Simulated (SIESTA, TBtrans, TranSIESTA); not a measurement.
**Ag chain with CO on top of one atom: electron transport**

Which level of theory is enough for the transmission of Ag chain with CO on top of one atom? The current runs along the third cell vector; the first and last atoms are layers of the leads.

Main program and level: SIESTA 5.4.2, TranSIESTA 5.4.2 and TBtrans 5.4.2; PBE, numerical atomic orbitals (DZP), PseudoDojo norm-conserving files converted to PSML; other levels are named step by step, in the first sound run; inputs show where later runs differ.

**1. The structure**

The cell holds 13 atoms: 11 Ag, 1 C and 1 O. Cell: a = 9.000 Å, b = 9.000 Å, c = 29.260 Å, α = 90.0°, β = 90.0°, γ = 90.0°. Regions: left electrode layer, 3 atoms (3 Ag); scattering region, 7 atoms (5 Ag, 1 C and 1 O); right electrode layer, 3 atoms (3 Ag). Vacuum lies along a and b. The structure's axis is c.

Structure file:

```xyz
13
Lattice="9.0000 0.0000 0.0000 0.0000 9.0000 0.0000 0.0000 0.0000 29.2600" Properties=species:S:1:pos:R:3
Ag    4.5000    4.5000    1.3300
Ag    4.5000    4.5000    3.9900
Ag    4.5000    4.5000    6.6500
Ag    4.5000    4.5000    9.3100
Ag    4.5000    4.5000   11.9700
Ag    4.5000    4.5000   14.6300
C     6.3142    4.5000   14.6300
O     7.4742    4.5000   14.6300
Ag    4.5000    4.5000   17.2900
Ag    4.5000    4.5000   19.9500
Ag    4.5000    4.5000   22.6100
Ag    4.5000    4.5000   25.2700
Ag    4.5000    4.5000   27.9300
```

**2. The electrode**

First the electrode alone: a periodic run of one principal layer, saved for the self-energies. Its Fermi level is the reference for all that follows.

Input file ELEC.fdf:

```
SystemLabel ELEC
NumberOfAtoms 3
NumberOfSpecies 3
%block ChemicalSpeciesLabel
  1 47 Ag
  2 6 C
  3 8 O
%endblock ChemicalSpeciesLabel
LatticeConstant 1.0 Ang
%block LatticeVectors
  9.000000 0.000000 0.000000
  0.000000 9.000000 0.000000
  0.000000 0.000000 7.980000
%endblock LatticeVectors
AtomicCoordinatesFormat Ang
%block AtomicCoordinatesAndAtomicSpecies
  4.500000 4.500000 1.330000 1
  4.500000 4.500000 3.990000 1
  4.500000 4.500000 6.650000 1
%endblock AtomicCoordinatesAndAtomicSpecies
XC.Functional GGA
XC.Authors PBE
PAO.BasisSize DZP
PAO.EnergyShift 0.01 Ry
PAO.SplitNorm 0.15
Mesh.Cutoff 300 Ry
ElectronicTemperature 300 K
Spin non-polarized
MaxSCFIterations 200
SCF.MustConverge true
SCF.DM.Tolerance 0.0001
SCF.H.Tolerance 0.001 eV
SCF.Mixer.Method Pulay
SCF.Mixer.Weight 0.1
SCF.Mixer.History 10
WriteMullikenPop 1
%block kgrid.MonkhorstPack
  1 0 0 0.0
  0 1 0 0.0
  0 0 38 0.0
%endblock kgrid.MonkhorstPack
Diag.ParallelOverK true
TS.HS.Save true
TS.DE.Save true
```

On the command line:

```
$ OMP_NUM_THREADS=1 mpirun -n 2 siesta ELEC.fdf > dzp.lead.out
```

The program printed:

```text
[set-up: chosen lines alone; mixer, timer, moment and ruler lines and repeats of a warning are left out throughout]
                           *  WELCOME TO SIESTA  *
reinit: Reading from file ELEC.fdf
reinit: System Label: ELEC
Semicore shell(s) with  8 electrons included in the valence for Ag
%block PAO.Basis                 # Define Basis set
# WARNING: This information might be incomplete!
Ag                    5                    # Species label, number of l-shells
 n=4   0   1                         # n, l, Nzeta
   2.481
   1.000
 n=5   0   2                         # n, l, Nzeta
   6.899      5.057
   1.000      1.000
 n=4   1   1                         # n, l, Nzeta
   2.799
   1.000
 n=5   1   1                         # n, l, Nzeta
   6.899
   1.000
 n=4   2   2                         # n, l, Nzeta
   4.369      2.859
   1.000      1.000
C                     2                    # Species label, number of l-shells
 n=2   0   2                         # n, l, Nzeta
   4.484      3.048
   1.000      1.000
 n=2   1   2 P   1                   # n, l, Nzeta, Polarization, NzetaPol
   5.436      3.692
   1.000      1.000
O                     2                    # Species label, number of l-shells
 n=2   0   2                         # n, l, Nzeta
   3.532      2.299
   1.000      1.000
 n=2   1   2 P   1                   # n, l, Nzeta, Polarization, NzetaPol
   4.300      2.782
   1.000      1.000
%endblock PAO.Basis
siesta: System type = chain
initatomlists: Number of atoms, orbitals, and projectors:      3    57    54
redata: Spin configuration                          = none
redata: Mesh Cutoff                                 =   300.0000 Ry
redata: Max. number of SCF Iter                     =      200
Total number of electrons:    57.000000
siesta: k-grid: Number of k-points = 20
Attempting to read DM from file... Failed...
InitMesh: MESH = 96 x 96 x 90 = 829440
InitMesh: Mesh cutoff (required, used) =   300.000   314.456 Ry
[...]
iscf     Eharris(eV)        E_KS(eV)     FreeEng(eV)     dDmax    Ef(eV) dHmax(eV)
   scf:    1   -12604.166376   -12630.587308   -12630.607920  1.592532 -2.130431 16.119128
   scf:    2   -12648.560382   -12640.744766   -12640.755525  0.779220 -3.217904  8.813787
   scf:    3   -12646.080215   -12643.832793   -12643.835399  0.339302 -3.734324  3.520562
   scf:    4   -12644.608542   -12644.356165   -12644.358676  0.166562 -4.059641  0.252267
   scf:    5   -12644.359200   -12644.357810   -12644.360325  0.007022 -4.098247  0.123864
   scf:    6   -12644.358644   -12644.358306   -12644.360826  0.005662 -4.130883  0.020474
   scf:    7   -12644.358333   -12644.358324   -12644.360843  0.001091 -4.134636  0.000817
mix: Pulay -- inversion failed, > SVD [rank/size] 4 / 6
   scf:    8   -12644.358324   -12644.358324   -12644.360843  0.000018 -4.134666  0.000463
SCF Convergence by DM+H criterion
max |DM_out - DM_in|         :     0.0000178930
max |H_out - H_in|      (eV) :     0.0004628687
SCF cycle converged after 8 iterations
[...]
siesta: E_KS(eV) =           -12644.3583
[...]
Max    0.000000    constrained
[...]
siesta: Final energy (eV):
siesta:  Band Struct. =   -1810.823449
siesta:       Kinetic =    4360.586715
siesta:       Hartree =    9395.988394
siesta:         Edftu =       0.000000
siesta:       Eso     =       0.000000
siesta:    Ext. field =       0.000000
siesta:         Exch. =   -1791.401991
siesta:         Corr. =    -100.484602
siesta:     Bulk bias =       0.000000
siesta:   Exch.-corr. =   -1891.886593
siesta:  Ion-electron =  -23379.978572
siesta:       Ion-ion =   -1129.068267
siesta:       Ekinion =       0.000000
siesta: D3 dispersion =       0.000000
siesta:         Total =  -12644.358324
siesta:         Fermi =      -4.134666
[...]
WARNING: BASIS_ENTHALPY and BASIS_HARRIS_ENTHALPY files are deprecated. They will be removed in future releases.
[...]
Mulliken Atomic Populations:
Atom #   charge [q] valence [e]  Species
     1    -0.000000   19.000000  Ag
     2     0.000000   19.000000  Ag
     3     0.000000   19.000000  Ag
--------------------
 Total     0.000000
[...]
Job completed
Job completed
```

It took 6.3 s on 2 MPI ranks of Arm Neoverse V1, shared host; peak memory 0.45 GiB.

Numbers from this step:

```
free energy                                    : -12644.3608 eV
Fermi energy                                   : -4.135 eV
orbitals                                       : 57
largest coupling past the next principal layer : 0 eV
```

SIESTA lists orbital radii in bohr. The longest on the lead's atoms, 6.90 bohr, is 3.65 Å, so two such orbitals overlap up to 7.30 Å; the nearest atoms of layers two apart are 10.64 Å apart. The projectors of the pseudopotentials let the Hamiltonian reach a little farther than the overlap.

The open system couples each principal layer to its neighbours alone. The stored Hamiltonian has no element past the next layer.

**3. Self-consistent junction, 0 V, case PBE, DZP**

This step: PBE, numerical atomic orbitals (DZP), PseudoDojo norm-conserving files converted to PSML; open system by non-equilibrium Green functions (TranSIESTA 5.4.2).

The scattering region is made self-consistent with the leads attached; the density comes from a contour in the complex plane, and the charge is free to flow in or out.

Input file DEV.fdf:

```
SystemLabel DEV
NumberOfAtoms 13
NumberOfSpecies 3
%block ChemicalSpeciesLabel
  1 47 Ag
  2 6 C
  3 8 O
%endblock ChemicalSpeciesLabel
LatticeConstant 1.0 Ang
%block LatticeVectors
  9.000000 0.000000 0.000000
  0.000000 9.000000 0.000000
  0.000000 0.000000 29.260000
%endblock LatticeVectors
AtomicCoordinatesFormat Ang
%block AtomicCoordinatesAndAtomicSpecies
  4.500000 4.500000 1.330000 1
  4.500000 4.500000 3.990000 1
  4.500000 4.500000 6.650000 1
  4.500000 4.500000 9.310000 1
  4.500000 4.500000 11.970000 1
  4.500000 4.500000 14.630000 1
  6.314200 4.500000 14.630000 2
  7.474200 4.500000 14.630000 3
  4.500000 4.500000 17.290000 1
  4.500000 4.500000 19.950000 1
  4.500000 4.500000 22.610000 1
  4.500000 4.500000 25.270000 1
  4.500000 4.500000 27.930000 1
%endblock AtomicCoordinatesAndAtomicSpecies
XC.Functional GGA
XC.Authors PBE
PAO.BasisSize DZP
PAO.EnergyShift 0.01 Ry
PAO.SplitNorm 0.15
Mesh.Cutoff 300 Ry
ElectronicTemperature 300 K
Spin non-polarized
MaxSCFIterations 200
SCF.MustConverge true
SCF.DM.Tolerance 0.002
SCF.H.Tolerance 0.03 eV
TS.SCF.DM.Tolerance 0.0001
TS.SCF.H.Tolerance 2.205e-04 Ry
SCF.Mixer.Method Pulay
SCF.Mixer.Weight 0.1
SCF.Mixer.History 10
WriteMullikenPop 1
%block kgrid.MonkhorstPack
  1 0 0 0.0
  0 1 0 0.0
  0 0 6 0.0
%endblock kgrid.MonkhorstPack
%block TS.Elecs
  Left
  Right
%endblock TS.Elecs
%block TS.Elec.Left
  HS ELEC.TSHS
  DM-init bulk
  chemical-potential Left
  semi-inf-direction -A3
  electrode-position 1
  bulk true
  Eta 0.0001 eV
  Out-of-core true
  tbt.Out-of-core false
%endblock TS.Elec.Left
%block TS.Elec.Right
  HS ELEC.TSHS
  DM-init bulk
  chemical-potential Right
  semi-inf-direction +A3
  electrode-position end -1
  bulk true
  Eta 0.0001 eV
  Out-of-core true
  tbt.Out-of-core false
%endblock TS.Elec.Right
%block TS.ChemPots
  Left
  Right
%endblock TS.ChemPots
%block TS.ChemPot.Left
  mu V/2
  contour.eq
    begin
      C-Left
      T-Left
    end
%endblock TS.ChemPot.Left
%block TS.Contour.C-Left
  part circle
  from -110.0 eV + V/2 to -10 kT + V/2
  points 40
  method g-legendre
%endblock TS.Contour.C-Left
%block TS.Contour.T-Left
  part tail
  from prev to inf
  points 10
  method g-fermi
%endblock TS.Contour.T-Left
%block TS.ChemPot.Right
  mu -V/2
  contour.eq
    begin
      C-Right
      T-Right
    end
%endblock TS.ChemPot.Right
%block TS.Contour.C-Right
  part circle
  from -110.0 eV - V/2 to -10 kT - V/2
  points 40
  method g-legendre
%endblock TS.Contour.C-Right
%block TS.Contour.T-Right
  part tail
  from prev to inf
  points 10
  method g-fermi
%endblock TS.Contour.T-Right
TS.Elecs.Neglect.Principal true
TS.Contours.Eq.Pole 2.5 eV
%block TS.Contours.nEq
  neq
%endblock TS.Contours.nEq
%block TS.Contour.nEq.neq
  part line
  from -|V|/2 - 5 kT to |V|/2 + 5 kT
  delta 0.02 eV
  method mid-rule
%endblock TS.Contour.nEq.neq
SaveElectrostaticPotential true
DM.UseSaveDM true
SolutionMethod transiesta
TS.Voltage 0 eV
TS.SCF.dQ.Converge false
TS.Contours.nEq.Eta 0.005 eV
```

On the command line:

```
$ OMP_NUM_THREADS=1 mpirun -n 2 siesta DEV.fdf > dzp.scf0.out
```

The program printed:

```text
[set-up: chosen lines alone; mixer, timer, moment and ruler lines and repeats of a warning are left out throughout]
                           *  WELCOME TO SIESTA  *
reinit: Reading from file DEV.fdf
reinit: System Label: DEV
Semicore shell(s) with  8 electrons included in the valence for Ag
# WARNING: This information might be incomplete!
siesta: System type = chain
initatomlists: Number of atoms, orbitals, and projectors:     13   235   219
redata: Spin configuration                          = none
redata: Mesh Cutoff                                 =   300.0000 Ry
redata: Max. number of SCF Iter                     =      200
Total number of electrons:   219.000000
siesta: k-grid: Number of k-points = 4
ts: Voltage                                         =    0.0000 Volts
ts: Electronic temperature                          =  300.000000 K
ts: Solution method                                 =    BTD
ts:           >> Electrodes <<
ts: >> Left
ts:   Semi-infinite direction for electrode         = negative wrt. E3
ts:   Chemical shift                                =    0.000000 eV
ts:   Electronic temperature                        =  300.000000 K
ts:   Bulk H, S in electrode region                 =    T
ts: >> Right
ts:   Semi-infinite direction for electrode         = positive wrt. E3
ts:   Chemical shift                                =    0.000000 eV
ts:   Electronic temperature                        =  300.000000 K
ts:   Bulk H, S in electrode region                 =    T
ts:            >> Residual contour <<
ts:    Number of poles                              =   16
ts:          >> Equilibrium contour <<
 Left principal cell is perfect!
 Right principal cell is perfect!
Attempting to read DM, EDM from TSDE file... Failed...
Attempting to read DM from file... Failed...
transiesta: Initialization run using siesta
InitMesh: MESH = 96 x 96 x 320 = 2949120
InitMesh: Mesh cutoff (required, used) =   300.000   314.456 Ry
[...]
iscf     Eharris(eV)        E_KS(eV)     FreeEng(eV)     dDmax    Ef(eV) dHmax(eV)
   scf:    1   -46708.421907   -46885.988226   -46886.052645  1.654972 -2.107568 55.401377
   scf:    2   -46945.997782   -46945.432763   -46945.509268  0.946594 -3.241066 15.781301
   scf:    3   -46957.969346   -46962.728634   -46962.742411  0.395037 -3.124637 18.131221
   scf:    4   -46976.193773   -46970.231735   -46970.254019  0.238063 -3.528135  9.699611
   scf:    5   -46974.699717   -46973.650718   -46973.683592  0.298133 -4.134938  1.651714
   scf:    6   -46973.721829   -46973.709854   -46973.740362  0.025807 -4.201835  0.542200
   scf:    7   -46973.724615   -46973.717712   -46973.747966  0.004063 -4.195412  0.487944
   scf:    8   -46973.730714   -46973.728673   -46973.758898  0.011816 -4.184600  0.150721
   scf:    9   -46973.729746   -46973.729826   -46973.760427  0.010116 -4.196698  0.110425
   scf:   10   -46973.729663   -46973.730203   -46973.760864  0.005311 -4.204804  0.095271
   scf:   11   -46973.730309   -46973.730397   -46973.761241  0.002257 -4.209456  0.022659
   scf:   12   -46973.730511   -46973.730474   -46973.761262  0.000868 -4.211973  0.016319
SCF Convergence by DM+H criterion
max |DM_out - DM_in|         :     0.0008680292
max |H_out - H_in|      (eV) :     0.0163191616
SCF cycle converged after 12 iterations
[...]
*  WELCOME TO TRANSIESTA  *
[...]
transiesta: Initializing bulk DM in electrodes.
[...]
transiesta: Charge distribution, target =    219.00000
Total charge                  [Q]  :    218.96163
Device                        [D]  :    104.60222
Left                          [E1] :    56.64804
Left                 / device [C1] :     0.35568
Right                         [E2] :    56.64804
Right                / device [C2] :     0.35568
Other                         [O]  :      0.35196
Excess charge                [dQ]  : -3.83686E-02
ts-q:         D        E1        C1        E2        C2         dQ
ts-q:   104.626    56.648     0.357    56.648     0.357 -0.124E-01
[...]
iscf     Eharris(eV)        E_KS(eV)     FreeEng(eV)     dDmax    Ef(eV) dHmax(eV)
ts-scf:    1   -55367.725075   -55367.766539   -55367.766539  0.033195 -4.211973  0.452909
ts-q:   104.566    56.648     0.355    56.648     0.355 -0.765E-01
ts-scf:    2   -55367.310864   -55367.555715   -55367.555715  0.014704 -4.211973  0.388027
ts-q:   104.601    56.648     0.359    56.648     0.359 -0.331E-01
ts-scf:    3   -55368.001109   -55367.774986   -55367.774986  0.006153 -4.211973  0.070326
ts-q:   104.607    56.648     0.361    56.648     0.361 -0.220E-01
ts-scf:    4   -55367.965529   -55367.869190   -55367.869190  0.003826 -4.211973  0.022683
ts-q:   104.606    56.648     0.362    56.648     0.362 -0.207E-01
ts-scf:    5   -55367.929781   -55367.899367   -55367.899367  0.001464 -4.211973  0.011515
ts-q:   104.606    56.648     0.363    56.648     0.363 -0.193E-01
ts-scf:    6   -55367.934452   -55367.916774   -55367.916774  0.001003 -4.211973  0.007756
ts-q:   104.606    56.648     0.363    56.648     0.363 -0.201E-01
ts-scf:    7   -55367.908568   -55367.912747   -55367.912747  0.000212 -4.211973  0.004004
ts-q:   104.606    56.648     0.363    56.648     0.363 -0.199E-01
ts-scf:    8   -55367.910744   -55367.911731   -55367.911731  0.000105 -4.211973  0.001554
ts-q:   104.606    56.648     0.363    56.648     0.363 -0.199E-01
ts-scf:    9   -55367.911299   -55367.911515   -55367.911515  0.000093 -4.211973  0.000564
SCF Convergence by DM+H criterion
max |DM_out - DM_in|         :     0.0000933376
max |H_out - H_in|      (eV) :     0.0005637682
     Q(TS) - Q(dev)          :    -0.0199227979
SCF cycle converged after 9 iterations
[...]
siesta: E_KS(eV) =           -46973.6730
[...]
Max    4.032771    constrained
[...]
Max    4.032771    constrained
[...]
transiesta: Charge distribution, target =    219.00000
Total charge                  [Q]  :    218.98008
Device                        [D]  :    104.60582
Left                          [E1] :    56.64804
Left                 / device [C1] :     0.36311
Right                         [E2] :    56.64804
Right                / device [C2] :     0.36311
Other                         [O]  :      0.35196
Excess charge                [dQ]  : -1.99228E-02
[...]
siesta: Final energy (eV):
siesta:  Band Struct. =   -6878.630270
siesta:       Kinetic =   16375.190859
siesta:       Hartree =   35414.219812
siesta:         Edftu =       0.000000
siesta:       Eso     =       0.000000
siesta:    Ext. field =       0.000000
siesta:         Exch. =   -6723.042326
siesta:         Corr. =    -380.356994
siesta:     Bulk bias =       0.000000
siesta:   Exch.-corr. =   -7103.399320
siesta:  Ion-electron =  -88092.766071
siesta:       Ion-ion =   -3566.918270
siesta:       Ekinion =       0.000000
siesta: D3 dispersion =       0.000000
siesta:         Total =  -46973.672991
ts:         E-dN  =       0.000000
ts:     Band Stru =   -3249.004423
ts:       Kinetic =    7655.326676
ts:      Ion-elec =  -87767.140412
ts:         Total =  -55367.911515
siesta:         Fermi =      -4.211973
siesta: Atomic forces (eV/Ang):
siesta:      1    0.000002    0.000000    0.003482
siesta:      2    0.000646   -0.000000    0.102576
siesta:      3    0.001572   -0.000000   -0.088864
siesta:      4   -0.054654    0.000000   -0.004731
siesta:      5    0.041484   -0.000000   -0.293061
siesta:      6   -4.032771   -0.000000    0.000000
siesta:      7    3.491247   -0.000000    0.000000
siesta:      8    0.567201    0.000000    0.000000
siesta:      9    0.041484   -0.000000    0.293061
siesta:     10   -0.054654    0.000000    0.004731
siesta:     11    0.001572   -0.000000    0.088864
siesta:     12    0.000646   -0.000000   -0.102576
siesta:     13    0.000002   -0.000000   -0.003482
siesta: ----------------------------------------
siesta:    Tot    0.003775   -0.000000    0.000000
[...]
WARNING: BASIS_ENTHALPY and BASIS_HARRIS_ENTHALPY files are deprecated. They will be removed in future releases.
[...]
Mulliken Atomic Populations:
Atom #   charge [q] valence [e]  Species
     1    -0.000000   19.000000  Ag
     2    -0.000472   19.000472  Ag
     3    -0.005102   19.005102  Ag
     4     0.012583   18.987417  Ag
     5    -0.079629   19.079629  Ag
     6     0.156754   18.843246  Ag
     7    -0.248694    4.248694  C
     8     0.257104    5.742896  O
     9    -0.079629   19.079629  Ag
    10     0.012583   18.987417  Ag
    11    -0.005102   19.005102  Ag
    12    -0.000472   19.000472  Ag
    13     0.000000   19.000000  Ag
--------------------
 Total     0.019923
[...]
dhscf: Vacuum level (max, mean) =    0.052909   -0.060918 eV
[...]
Job completed
Job completed
```

The job ended after 36 s (2 MPI ranks; peak memory 0.79 GiB).

This step gave:

```yaml
orbitals: 235
excess_charge_of_the_open_region: -0.0199 e
```

The open region is not held to a fixed charge; it ends 0.020 electron under neutrality, which is small. The largest force on an atom between the electrode layers and over 3 Å from them is 4.0 eV/Å, so this geometry lies far from its minimum at this level.

(Continued in part 2 of 4.)

[Logs are printed without paths, hosts, clocks, repeated set-up lines and the standing remarks that a program may print on its own settings, such as how far it seeks lower states.]

[Hosts, paths, dates, database ids (printed as entryN), source tags and the programs' standing remarks are cut or masked in the printed files.]

[The hand estimate by Mott's formula is printed only where it lies within 25 % of the full integral.]
